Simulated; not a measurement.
# 1 ML Cr on Cu(111), fcc site, 3 substrate layers: which magnetic order is lowest, part 2 of 2

Does 1 ML Cr on Cu(111), fcc site, 3 substrate layers prefer parallel or opposed moments?

Plane-wave spin-polarised DFT; first run at PBE; each input names its own settings.

So far: The structure; Coarse relaxation; Relaxation.

In doubt: couplings from runs with rigid moments are approximate, which bears on exchange couplings and what follows from them.

**4. Run 1 (ferro +)**

Level of this step: PBE; plane-wave spin-polarised DFT, collinear, PAW, self-consistent single point; PAW set soft_1.

A self-consistent run from these starting moments shows which magnetic state they lead to.

All moments start parallel, the simplest order.

input.yaml reads:

```yaml
crystal:
  lattice:
    - [2.5561908, 2.9e-07, 0.0]
    - [-1.27809565, 2.21372603, 0.0]
    - [0.0, 0.0, 20.263696]
  atoms:
    - { symbol: Cu, position: [0.0, 0.0, 0.34461963] }
    - { symbol: Cu, position: [0.66666667, 0.33333333, 0.44739515] }
    - { symbol: Cu, position: [0.33333333, 0.66666667, 0.55143125] }
    - { symbol: Cr, position: [0.0, 0.0, 0.65643796], spin: 2.5 }
magnetization:
  spin_polarized: true
kpoints:
  mp_grid: { grid: [16, 16, 1] }
hamiltonian:
  xc: pbe
  pseudopotentials: { kind: paw, paw: { folder: soft_1 } }
scf:
  occupations: { method: fermi_dirac, width: 0.1 }
  lower_state_search: "off"
checkpoint:
  write: ground.run
  compress: false
  write_wavefunctions: false
  write_every: 100000
```

The run is started by

```sh
$ dft run input.yaml --threads 4 --pin off --max-ram 8192MiB --backend cpu --events-out ev --progress --plain --runs-dir out
```

Numbers of over 12 decimals in the logs are rounded to 6 here.

Log:

```text
[...]
Crystal: 4 atoms, lattice volume = 114.666 Å³
Basis set: ecut = 420 eV, 2269 PW (Γ)
Bands: 45, of which v1, the nominal top of the filled ones, is band 36 counted from 1 (35 counted from 0)
Symmetry: 6 space group operations
[...]
k-points: 30 of 256 (time reversal used)
[...]
Starting moments: Σ|m| = 2.5 μB on 1 of 4 sites
[...]
SCF iter   1: F=—  HF=-23255.135377 eV  |F-HF|=—  |Δ(HF+E_count)|=         —  Δρ=1.06e-1 (↑1.06e-1 ↓1.04e-1)  dr2=5.77e1  dr2_m=1.51e0  M=1.508 μB ∫|m|=1.557 μB  β_m=0.30  ethr=3.10e-3  ⟨swp⟩=9.1  Hψ=12111  notcnv=0  defer=11
[...]
SCF iter  35: F=-23251.222611 eV  HF=-23251.222611 eV  |F-HF|=1.09e-10  |Δ(HF+E_count)|=  2.33e-10  Δρ=1.75e-7 (↑1.75e-7 ↓1.49e-7)  dr2=6.01e-11  dr2_m=1.19e-11  M=0.000 μB ∫|m|=0.000 μB  ethr=1.94e-12  ⟨swp⟩=1.1  Hψ=7766  notcnv=0
[...]
SCF 1 converged in 35 iterations: F = -23251.222611 eV  dr2 = 6.01e-11
[...]
SCF converged after 35 iterations
Magnetization: 0.0000 μB (35.5000 up, 35.5000 down)
Absolute magnetization: 0.0000 μB (∫|ρ↑−ρ↓|, with the PAW one-centre terms)
[...]
Per-site moments (μB) at R_I (Å): [(-2.2838075226680777e-7, 1.052911), (-1.222823334575862e-7, 1.052911), (9.806291985687346e-7, 1.054429), (1.5826532739514247e-5, 1.054429)]
Free energy (F): -23251.222611 eV
[...]
Internal energy: -23251.118078 eV  (E = F + TS)
E sigma→0 (E₀):  -23251.170345 eV
Entropy (-TS):   -0.104532 eV (-26.133 meV/atom)
Fermi energy:    4.100564 eV
[...]
```

Run time: 27 s. Hardware: 4 threads of Arm Neoverse V1, shared host; peak memory 0.51 GiB.

The column dr2 measures how far the density is from self-consistency, as an energy; F and HF (Harris–Foulkes) agree once it is small.

The site moment vanishes on all atoms.

The run ends non-magnetic by the rule used here (no moment over 0.15 μB; the largest is 0.000).

**5. Order 2, typed as antiferro q=(0,1/2,0) +−**

Wavevectors q are in fractions of the reciprocal vectors of the first cell as typed.

Opposed moments come next; the k mesh has the same density, so that energies compare.

The cell is doubled to 8 atoms to hold this order.

input.yaml, the sections that differ from step 4:

```yaml
crystal:
  lattice:
    - [2.5561908, 2.9e-07, 0.0]
    - [-2.5561913, 4.42745206, 0.0]
    - [0.0, 0.0, 20.263696]
  atoms:
    - { symbol: Cu, position: [0.0, 0.0, 0.34461963] }
    - { symbol: Cu, position: [0.0, 0.5, 0.34461963] }
    - { symbol: Cu, position: [0.66666667, 0.166666665, 0.44739515] }
    - { symbol: Cu, position: [0.66666667, 0.666666665, 0.44739515] }
    - { symbol: Cu, position: [0.33333333, 0.333333335, 0.55143125] }
    - { symbol: Cu, position: [0.33333333, 0.833333335, 0.55143125] }
    - { symbol: Cr, position: [0.0, 0.0, 0.65643796], spin: 2.5 }
    - { symbol: Cr, position: [0.0, 0.5, 0.65643796], spin: -2.5 }
kpoints:
  mp_grid: { grid: [16, 8, 1] }
# magnetization, hamiltonian, scf, checkpoint: as in step 4
```

Log:

```text
[...]
Crystal: 8 atoms, lattice volume = 229.333 Å³
Basis set: ecut = 420 eV, 4505 PW (Γ)
Bands: 89, of which v1, the nominal top of the filled ones, is band 71 counted from 1 (70 counted from 0)
Symmetry: 2 space group operations
[...]
k-points: 41 of 128 (time reversal used)
[...]
Starting moments: Σ|m| = 5 μB on 2 of 8 sites
Starting magnetic order: antiferromagnet; a translation exchanges its spin sublattices: spin-degenerate at every k-point
[...]
SCF iter   1: F=—  HF=-46510.898588 eV  |F-HF|=—  |Δ(HF+E_count)|=         —  Δρ=9.98e-2 (↑9.98e-2 ↓9.98e-2)  dr2=1.05e2  dr2_m=1.57e0  M=0.000 μB ∫|m|=3.931 μB  β_m=0.30  ethr=3.10e-3  ⟨swp⟩=7.0  Hψ=15032  notcnv=0  defer=97
[...]
SCF iter   6: F=—  HF=-46502.723253 eV  |F-HF|=—  |Δ(HF+E_count)|=   1.57e-2  Δρ=2.68e-3 (↑2.68e-3 ↓2.68e-3)  dr2=2.99e-2  dr2_m=5.73e-4  M=0.000 μB ∫|m|=5.309 μB  β_m=0.30  ethr=2.38e-4  ⟨swp⟩=2.0  Hψ=5461  notcnv=0  defer=198
[...]
spin-set hold released at iteration 6 (site moments contracting): the magnetisation degrees of freedom join the quasi-Newton model from the next iteration; the mixer history was flushed
SCF iter   7: F=—  HF=-46502.741940 eV  |F-HF|=—  |Δ(HF+E_count)|=   1.87e-2  Δρ=1.66e-3 (↑1.66e-3 ↓1.66e-3)  dr2=1.18e-2  dr2_m=7.19e-4  M=0.000 μB ∫|m|=5.331 μB  β_m=0.54  ethr=2.11e-5  ⟨swp⟩=2.0  Hψ=4565  notcnv=0  defer=198
[...]
SCF iter  20: F=-46502.772884 eV  HF=-46502.772884 eV  |F-HF|=4.68e-9  |Δ(HF+E_count)|=   8.47e-7  Δρ=1.00e-6 (↑1.00e-6 ↓9.96e-7)  dr2=5.01e-9  dr2_m=1.00e-9  M=0.000 μB ∫|m|=5.495 μB  ethr=2.81e-11  ⟨swp⟩=1.0  Hψ=8784  notcnv=0
SCF 1 converged in 20 iterations: F = -46502.772884 eV  dr2 = 5.01e-9
[...]
SCF converged after 20 iterations
an eigenvalue changed by more than its tolerance at an iteration that met the thresholds in force, so the SCF went on 1 time: the last check found none over its tolerance
Magnetization: 0.0000 μB (71.0000 up, 71.0000 down)
Absolute magnetization: 5.5292 μB (∫|ρ↑−ρ↓|, with the PAW one-centre terms)
[...]
Per-site moments (μB) at R_I (Å): [(0.000363657, 1.052911), (-0.000363657, 1.052911), (0.00917252, 1.052911), (-0.00917252, 1.052911), (-0.010705, 1.054429), (0.010705, 1.054429), (2.369793, 1.054429), (-2.369793, 1.054429)]
Free energy (F): -46502.772884 eV
[...]
Internal energy: -46502.598081 eV  (E = F + TS)
E sigma→0 (E₀):  -46502.685482 eV
Entropy (-TS):   -0.174804 eV (-21.850 meV/atom)
Fermi energy:    4.236128 eV
[...]
```

Run time: 42 s. Hardware: 4 threads; peak memory 1.3 GiB.

Site moment by atom:

| atom | site moment (μB) |
| --- | --- |
| Cu1 | 0.00 |
| Cu2 | 0.00 |
| Cu3 | 0.01 |
| Cu4 | -0.01 |
| Cu5 | -0.01 |
| Cu6 | 0.01 |
| Cr7 | 2.37 |
| Cr8 | -2.37 |

The run ends antiferromagnetic, with moments up to 2.37 μB, 41.0 meV an atom below the first run in free energy.

**6. The states side by side**

Lowest of the starts tried; no proof of the ground state; «order kept» is no where a typed moment turned over or fell under 0.15 μB. Ranking, by row:

| typed order | final state | order kept | energy over the lowest (meV an atom) | energy (meV a magnetic atom) | largest moment (μB) | net moment (μB a cell) | atoms |
| --- | --- | --- | --- | --- | --- | --- | --- |
| antiferro q=(0,1/2,0) +- | antiferromagnetic | yes | 0 | 0 | 2.37 | 0 | 8 |
| ferro + | non-magnetic | no | 40.96 | 163.8 | 0 | 0 | 4 |

**7. What came out**

```yaml
lowest_state_found: antiferromagnetic (typed antiferro q=(0,1/2,0) +−)
largest_site_moment_in_that_state: 2.37 μB
net_moment_a_cell_in_that_state: 0 μB
next_state: non-magnetic, 164 meV a magnetic atom higher
```

In words: Of the runs that finished, the antiferromagnetic state from the start «antiferro q=(0,1/2,0) +−» lies lowest, with moments up to 2.37 μB, 164 meV a magnetic atom below the next, a non-magnetic state. That difference is the free energy gained by forming the moments at this smearing; at zero width it is larger. 1 of 2 starts lost or turned typed moments, so their energies belong to the state reached, not the one typed. A coupling run on the lowest state with moments reads a negative rotation (-82 meV a cell at q = (0.36, -0.36, 0.00) of its cell, a point of a coarse mesh), so another order, collinear or not, may lie lower; for orders in the ranking the self-consistent energies outweigh this reading.

Caveats: Only free energies at a smearing of 0.1 eV are compared; with states at the Fermi level the differences shift at zero width. Only 2 distinct end states were reached, which is no proof of the ground state: further patterns and wavevectors are not in the ranking. The program's own search for lower states was off in the run that this rests on.

[Logs and program files are shortened in this print: banners, set-up blocks, solver, clock and traceback lines can be left out without a mark of their own.]

[Logs are printed without paths, hosts, clocks, repeated set-up lines and the standing remarks that a program may print on its own settings, such as how far it seeks lower states.]

[Hosts, paths, dates, database ids (printed as entryN), source tags and the programs' standing remarks are cut or masked in the printed files.]

[Where a cell is said to come from a database of computed structures, the database is the Materials Project.]
